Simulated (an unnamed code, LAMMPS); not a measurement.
# Ca2+ PF6- in sulfolane and 1,3-dioxolane at 350 K (197 atoms) in motion, part 2 of 2

Wanted: a short trajectory of Ca2+ PF6- in sulfolane and 1,3-dioxolane at 350 K (197 atoms) with its pair distributions.

unnamed code; Kohn-Sham DFT, PBEsol, PAW (set soft_2), plane waves.

The cell: 22 O, 4 S, 37 C, 74 H, 8 P, 48 F and 4 Ca. The network of contacts between molecules at the start is that of the classical potential that made the cell. The functional has no dispersion term. The density was typed from a rule of thumb and may lie off the real one at this temperature. Sampling is at Γ alone, for a cell whose shortest periodic width is 13 Å.

So far. Step 4 (Dynamics started at 350 K): Over the second half of 35 fs the temperature averages 407 K with swings of 15 K r.m.s. The conserved energy stays within 0.080 meV/atom, peak to peak. From first frame to last H has the largest mean square displacement, 0.14 Å² at the end; the farthest move is 0.80 Å. The mean temperature of 407 K lies well off the 350 K of the input, so the thermostat hasn't yet brought the run to equilibrium. The run spans 0.04 ps, too short for its means to be equilibrium values.

## Step 6: Single point at the last frame

The last frame is solved again with fuller output, to read the electronic structure of a thermally displaced geometry.

File input.yaml:

```yaml
crystal:
  lattice:
    - [13.2945, 0.0, 0.0]
    - [0.0, 13.2945, 0.0]
    - [0.0, 0.0, 13.2945]
  atoms:
    - { symbol: O, position: [0.06022, 0.59706, 0.79576] }
    - { symbol: S, position: [0.07006, 0.53068, 0.8813] }
    - { symbol: O, position: [0.13739, 0.44653, 0.87591] }
    - { symbol: C, position: [0.08314, 0.60039, 0.00092] }
    - { symbol: C, position: [0.9815, 0.5918, 0.05196] }
    - { symbol: C, position: [0.90179, 0.56889, 0.97305] }
    - { symbol: C, position: [0.9437, 0.48206, 0.91297] }
    - { symbol: H, position: [0.09894, 0.6769, 0.97537] }
    - { symbol: H, position: [0.13952, 0.56239, 0.04814] }
    - { symbol: H, position: [0.96794, 0.66247, 0.0868] }
    - { symbol: H, position: [0.9848, 0.52667, 0.09564] }
    - { symbol: H, position: [0.89399, 0.63304, 0.91498] }
    - { symbol: H, position: [0.83565, 0.55387, 0.01698] }
    - { symbol: H, position: [0.96517, 0.41942, 0.96199] }
    - { symbol: H, position: [0.89961, 0.45527, 0.84653] }
    - { symbol: O, position: [0.67164, 0.22874, 0.33164] }
    - { symbol: S, position: [0.75969, 0.22546, 0.40212] }
    - { symbol: O, position: [0.80007, 0.32028, 0.43291] }
    - { symbol: C, position: [0.72984, 0.15457, 0.51417] }
    - { symbol: C, position: [0.81129, 0.07171, 0.50294] }
    - { symbol: C, position: [0.83175, 0.04059, 0.39752] }
    - { symbol: C, position: [0.85008, 0.13634, 0.34419] }
    - { symbol: H, position: [0.65521, 0.11828, 0.50752] }
    - { symbol: H, position: [0.75119, 0.20195, 0.57668] }
    - { symbol: H, position: [0.79971, 0.01039, 0.56308] }
    - { symbol: H, position: [0.87439, 0.11109, 0.53481] }
    - { symbol: H, position: [0.76654, 0.00179, 0.36123] }
    - { symbol: H, position: [0.89289, 0.98572, 0.39093] }
    - { symbol: H, position: [0.92361, 0.17526, 0.3619] }
    - { symbol: H, position: [0.83335, 0.14465, 0.25848] }
    - { symbol: O, position: [0.76952, 0.61294, 0.60962] }
    - { symbol: S, position: [0.84046, 0.64619, 0.5374] }
    [... 159 atom lines left out ...]
    - { symbol: F, position: [0.81529, 0.81884, 0.71186] }
    - { symbol: F, position: [0.81443, 0.92993, 0.82453] }
    - { symbol: Ca, position: [0.10757, 0.68988, 0.64377] }
    - { symbol: Ca, position: [0.25756, 0.35693, 0.80337] }
    - { symbol: Ca, position: [0.71724, 0.84256, 0.94709] }
    - { symbol: Ca, position: [0.56886, 0.28698, 0.20044] }
kpoints:
  mp_grid: { grid: [1, 1, 1] }
hamiltonian:
  xc: pbesol
scf:
  occupations: { method: fermi_dirac, width: 0.05 }
output:
  forces: true
  stress: true
  populations: true
  dos:
    method: { smearing: { sigma: 0.15 } }
    de: 0.1
    projected: { site_lists: { C: [C], Ca: [Ca], F: [F], H: [H], O: [O] } }
  eigenvalues: true
  write_density: true
  write_potential: true
  volumetric_format: npy
  elf: true
```

Run with:

```bash
$ dft run input.yaml --threads 4 --pin off --max-ram 8192MiB --backend cpu --events-out ev --progress --plain --runs-dir out
```

It took 2.3 min on 4 threads of Arm Neoverse N1, shared host; peak memory 3.7 GiB; 8.9 min of CPU time.

The program notes that the exchange-correlation potential is rough where the density is thin.

The run gave:

| Quantity | Value |
| --- | --- |
| free energy | -77706.2409 eV |
| free energy per atom | -394.4479 eV/atom |
| SCF cycles | 11 |
| pressure | 1.016 GPa |
| r.m.s. force component | 1.005 eV/Å |
| longest force | 5.306 eV/Å |
| Fermi energy | 2.653 eV |
| gap (highest filled to lowest empty level) | 4.433 eV |
| spilling of the projection | 0.01282 |

Neighbours are counted within 1.34 Å (H-C), 2.00 Å (F-P), 3.10 Å (F-Ca), 1.85 Å (C-C), 1.73 Å (C-O), 2.21 Å (C-S), 3.02 Å (O-Ca), 1.93 Å (O-S), cutoffs set anew for this text.

Length of the force by element and coordination:

| element | coordination | atoms | mean length of the force (eV/Å) | spread | least | most |
| --- | --- | --- | --- | --- | --- | --- |
| C | all | 37 | 2.20 | 0.993 | 0.427 | 5.22 |
| Ca | all | 4 | 0.470 | 0.162 | 0.198 | 0.619 |
| Ca | 8 | 3 | 0.459 | 0.186 | 0.198 | 0.619 |
| Ca | 9 | 1 | 0.505 | 0 | 0.505 | 0.505 |
| F | all | 48 | 1.41 | 0.560 | 0.396 | 2.83 |
| F | 1 | 25 | 1.49 | 0.592 | 0.396 | 2.83 |
| F | 2 | 23 | 1.31 | 0.505 | 0.446 | 2.38 |
| H | all | 74 | 1.10 | 0.694 | 0.115 | 3.77 |
| O | all | 22 | 1.38 | 0.939 | 0.471 | 4.91 |
| O | 1 | 3 | 2.93 | 1.52 | 1.20 | 4.91 |
| O | 2 | 14 | 1.02 | 0.372 | 0.471 | 1.64 |
| O | 3 | 5 | 1.45 | 0.541 | 0.853 | 2.25 |
| P | all | 8 | 1.84 | 0.760 | 0.928 | 3.62 |
| S | all | 4 | 3.37 | 1.22 | 1.99 | 5.31 |

Löwdin charges by element and coordination (they lack the spilled electrons, 0.052 e an atom on average):

| element | coordination | atoms | mean charge (e) | spread | least | most |
| --- | --- | --- | --- | --- | --- | --- |
| C | all | 37 | -0.168 | 0.196 | -0.476 | 0.143 |
| Ca | all | 4 | 1.75 | 0.0029 | 1.75 | 1.75 |
| Ca | 8 | 3 | 1.75 | 0.0017 | 1.75 | 1.75 |
| Ca | 9 | 1 | 1.75 | 0 | 1.75 | 1.75 |
| F | all | 48 | -0.461 | 0.0356 | -0.543 | -0.408 |
| F | 1 | 25 | -0.438 | 0.0168 | -0.475 | -0.408 |
| F | 2 | 23 | -0.485 | 0.0346 | -0.543 | -0.425 |
| H | all | 74 | 0.207 | 0.0239 | 0.119 | 0.255 |
| O | all | 22 | -0.507 | 0.207 | -0.845 | -0.292 |
| O | 1 | 3 | -0.710 | 0.01 | -0.724 | -0.701 |
| O | 2 | 14 | -0.501 | 0.234 | -0.845 | -0.292 |
| O | 3 | 5 | -0.406 | 0.0145 | -0.427 | -0.386 |
| P | all | 8 | 2.39 | 0.0204 | 2.35 | 2.42 |
| S | all | 4 | 2.06 | 0.0143 | 2.04 | 2.08 |

Density of states as counts of states in windows of 1 eV (from the Fermi level), total and the larger projections:

| from (eV) | to (eV) | total | F p | C p | O p | H s |
| --- | --- | --- | --- | --- | --- | --- |
| -10 | -9 | 47.0 | 9.5 | 15.1 | 10.3 | 5.0 |
| -9 | -8 | 73.3 | 43.3 | 11.6 | 7.4 | 5.4 |
| -8 | -7 | 73.8 | 35.8 | 16.7 | 8.9 | 7.3 |
| -7 | -6 | 104.9 | 68.9 | 16.8 | 9.3 | 7.5 |
| -6 | -5 | 91.0 | 53.3 | 16.0 | 14.2 | 5.3 |
| -5 | -4 | 50.2 | 15.5 | 10.8 | 17.2 | 4.7 |
| -4 | -3 | 23.0 | 0.2 | 5.4 | 13.2 | 3.2 |
| -3 | -2 | 17.2 | 0.1 | 2.0 | 11.1 | 3.6 |
| -2 | 1 | 0.0 | 0.0 | 0.0 | 0.0 | 0.0 |
| 1 | 2 | 0.1 | 0.0 | 0.0 | 0.0 | 0.0 |
| 2 | 3 | 22.9 | 1.7 | 1.5 | 0.8 | 2.3 |
| 3 | 4 | 59.3 | 2.2 | 6.5 | 2.4 | 6.4 |
| 4 | 5 | 53.6 | 1.5 | 9.9 | 2.6 | 7.8 |

Between -26 and -10 eV lie 249 more states.

The stored curve holds about 729 of the 794 electrons; the rest, give or take the few that broadening carries across the Fermi level, lie in deeper levels below its range.

Not all projections were asked for or kept, so they needn't add up to the total.

The levels nearest the highest filled one (over half full), pooled over k-points and spins:

| level less the highest filled one (eV) | occupation |
| --- | --- |
| -0.481 | 2 |
| -0.438 | 2 |
| -0.428 | 2 |
| -0.387 | 2 |
| -0.1 | 2 |
| 0 | 2 |
| 4.43 | 0 |
| 4.67 | 0 |
| 4.76 | 0 |
| 4.83 | 0 |
| 4.86 | 0 |
| 4.96 | 0 |

ELF in the ac plane at fractional y = 0.272, with atoms of C and H and O and F and Ca within 0.2 Å of it. It is the smooth field of the valence electrons, not physical close to the nuclei.

Ten even steps from '0' (0.01 × 1e-1) to '9' (9.96 × 1e-1), each cell a mean:
```
0000000478851366631000001243100000110
0000000124311575774000000000000000011
2000000000001577774000000000355200244
1000000000000123320000000004999721232
5420000000000001000000000005898632256
7863000000000367630001100000124431267
7762000000001467630001100000257653256
3210000000001257630000000001587466555
6200000000145664454442000000378764688
9500133200179975776885100011013311799
7102677620025522676785100011000000599
1014677640000001588752000000012200023
0002465410000100134310000013456631000
0000011000026984000000011236777631000
2442000011148996000001456544676310000
8999500012345762111001588764442100001
8999600001453354553000268874110000002
5676300001587446762255313553000014433
5147534310242114522688851010000168877
4477689971000000002788861000000257875
1123589971003565200255410243200012453
4111134310014777401110015777620014787
4122000135313676213530027768740027999
2001000478752233112541015788620015897
```
Columns run along a (13.3 Å), rows up along c (13.3 Å). Atoms in or near the plane, at fractional coordinates: C at (0.34, 0.32), C at (0.04, 0.23), H at (0.05, 0.31), H at (0.18, 0.16), O at (0.84, 0.68), O at (0.50, 0.57), F at (0.42, 0.93), F at (0.71, 0.05), Ca at (0.57, 0.20).

Valence density in the ac plane at fractional y = 0.272, with atoms of C and H and O and F and Ca within 0.2 Å of it. It is the smooth field of the valence electrons, not physical close to the nuclei.

Ten steps, logarithmic in the rise over the least value, from '0' (0 e/Å³) to '9' (11 e/Å³), each cell a mean:
```
0000000246643357631100001121000000000
0000000012222489962000000000000000000
0000000001101367741000000000000000011
1100000112110112210000000000123211222
4310000122210000000000000000133322345
7520000011100123210000000000123433467
5420000000001245421000000000146764456
2100000000001356532100000000258875444
2100000000012355554320000000135654444
2100011000012344578752000000011211344
1001243210001112478852000000000000111
0001355310000001245421000001111100000
0000132100000000011100000013444210000
0000000000011211000000001134666410000
0000000001134542000000123344554310000
1332000012356643110000245654332100000
3553100012456544321001235542110000001
5654210001344434432245422211000001233
5665322100111112223578741000000013565
4455444320000011112578741000000014565
2223344310002343211245421111000012344
3211111100013676311111113565310012455
2111000123323565322321025898410002454
1000000257643343222221013676310001222
```
Columns run along a (13.3 Å), rows up along c (13.3 Å). Atoms in or near the plane, at fractional coordinates: C at (0.34, 0.32), C at (0.04, 0.23), H at (0.05, 0.31), H at (0.18, 0.16), O at (0.84, 0.68), O at (0.50, 0.57), F at (0.42, 0.93), F at (0.71, 0.05), Ca at (0.57, 0.20).

Mean Löwdin charges: C -0.17, Ca +1.75, F -0.46, H +0.21, O -0.51, P +2.39 e (they miss 1.3 % of the electrons, so they add up to more than the cell's charge).

The surroundings of H79, picked at random, nearest first, numbered as they follow in the input and with coordinates relative to it.

| atom | x | y | z | distance (Å) | bonds | Löwdin charge (e) | Fx | Fy | Fz (eV/Å) |
| --- | --- | --- | --- | --- | --- | --- | --- | --- | --- |
| H79 | 0.00 | 0.00 | 0.00 | 0.00 | 1 | 0.23 | 0.83 | 2.49 | 1.29 |
| C73 | -0.24 | -0.79 | -0.61 | 1.03 | 4 | -0.11 | -0.10 | -1.47 | -0.32 |
| H80 | 0.67 | -1.34 | -0.79 | 1.69 | 1 | 0.20 | 0.69 | -0.50 | -0.73 |
| C72 | -1.20 | -1.59 | 0.18 | 2.00 | 4 | -0.11 | -1.16 | 1.06 | 1.78 |
| O74 | -0.95 | -0.35 | -1.74 | 2.01 | 2 | -0.36 | 0.05 | -0.35 | -1.09 |
| H78 | -1.03 | -1.40 | 1.26 | 2.15 | 1 | 0.22 | -0.26 | 0.02 | -0.20 |
| H71 | 2.33 | -0.88 | 0.63 | 2.57 | 1 | 0.21 | 0.37 | -0.14 | 0.71 |
| O76 | -2.46 | -0.98 | -0.22 | 2.66 | 2 | -0.33 | 0.57 | -1.32 | 0.51 |
| C75 | -2.26 | -0.89 | -1.59 | 2.90 | 4 | 0.13 | -0.85 | 2.86 | 0.63 |
| H77 | -1.23 | -2.66 | 0.08 | 2.93 | 1 | 0.20 | 0.02 | -1.26 | -0.72 |
| F143 | 0.72 | 1.05 | 2.67 | 2.96 | 1 | -0.46 | 0.26 | -0.22 | 0.20 |

The column of bonds counts only the pairs H-C within 1.34 Å, F-P within 2.00 Å, F-Ca within 3.10 Å, C-C within 1.85 Å, C-O within 1.73 Å, C-S within 2.21 Å, O-Ca within 3.02 Å, O-S within 1.93 Å; other neighbours, such as metal atoms beside each other in a compound, aren't counted, and periodic images can show an atom twice.

## Step 7: Results

- mean temperature, second half: 407 K
- temperature swing, second half: 14.78 K
- mean pressure, second half: -1.105 GPa
- slope of the conserved energy against time, by least squares: -0.0859 meV/atom/ps
- free energy per atom: -394.4479 eV/atom
- pressure: 1.016 GPa
- r.m.s. force component: 1.005 eV/Å
- gap (highest filled to lowest empty level): 4.433 eV
- wall time of the 3 DFT runs: 54 min

**Reading.** Over the second half of 35 fs the temperature averages 407 K with swings of 15 K r.m.s. The conserved energy stays within 0.080 meV/atom, peak to peak. The mean temperature of 407 K lies well off the 350 K of the input, so the thermostat hasn't yet brought the run to equilibrium. The run spans 0.04 ps, too short for its means to be equilibrium values. Counting bonds as in the table, all C atoms have 4, 75 % of Ca atoms have 8, 52 % of F atoms have 1 and all H atoms have 1 bonded neighbour. The highest filled and lowest empty levels differ by 4.43 eV (at Γ alone); a semilocal functional tends to put such gaps too low. In a disordered cell it changes from sample to sample and from frame to frame.

**Limits.** The network of contacts between molecules at the start is that of the classical potential that made the cell; DFT moved the atoms only locally, and no bond changed. The pressure of a single frame lacks the kinetic term, about 0.47 GPa here.

[Logs are printed without paths, hosts, clocks, repeated set-up lines and the standing remarks that a program may print on its own settings, such as how far it seeks lower states.]

[Hosts, paths, dates, database ids (printed as entryN), source tags and the programs' standing remarks are cut or masked in the printed files.]
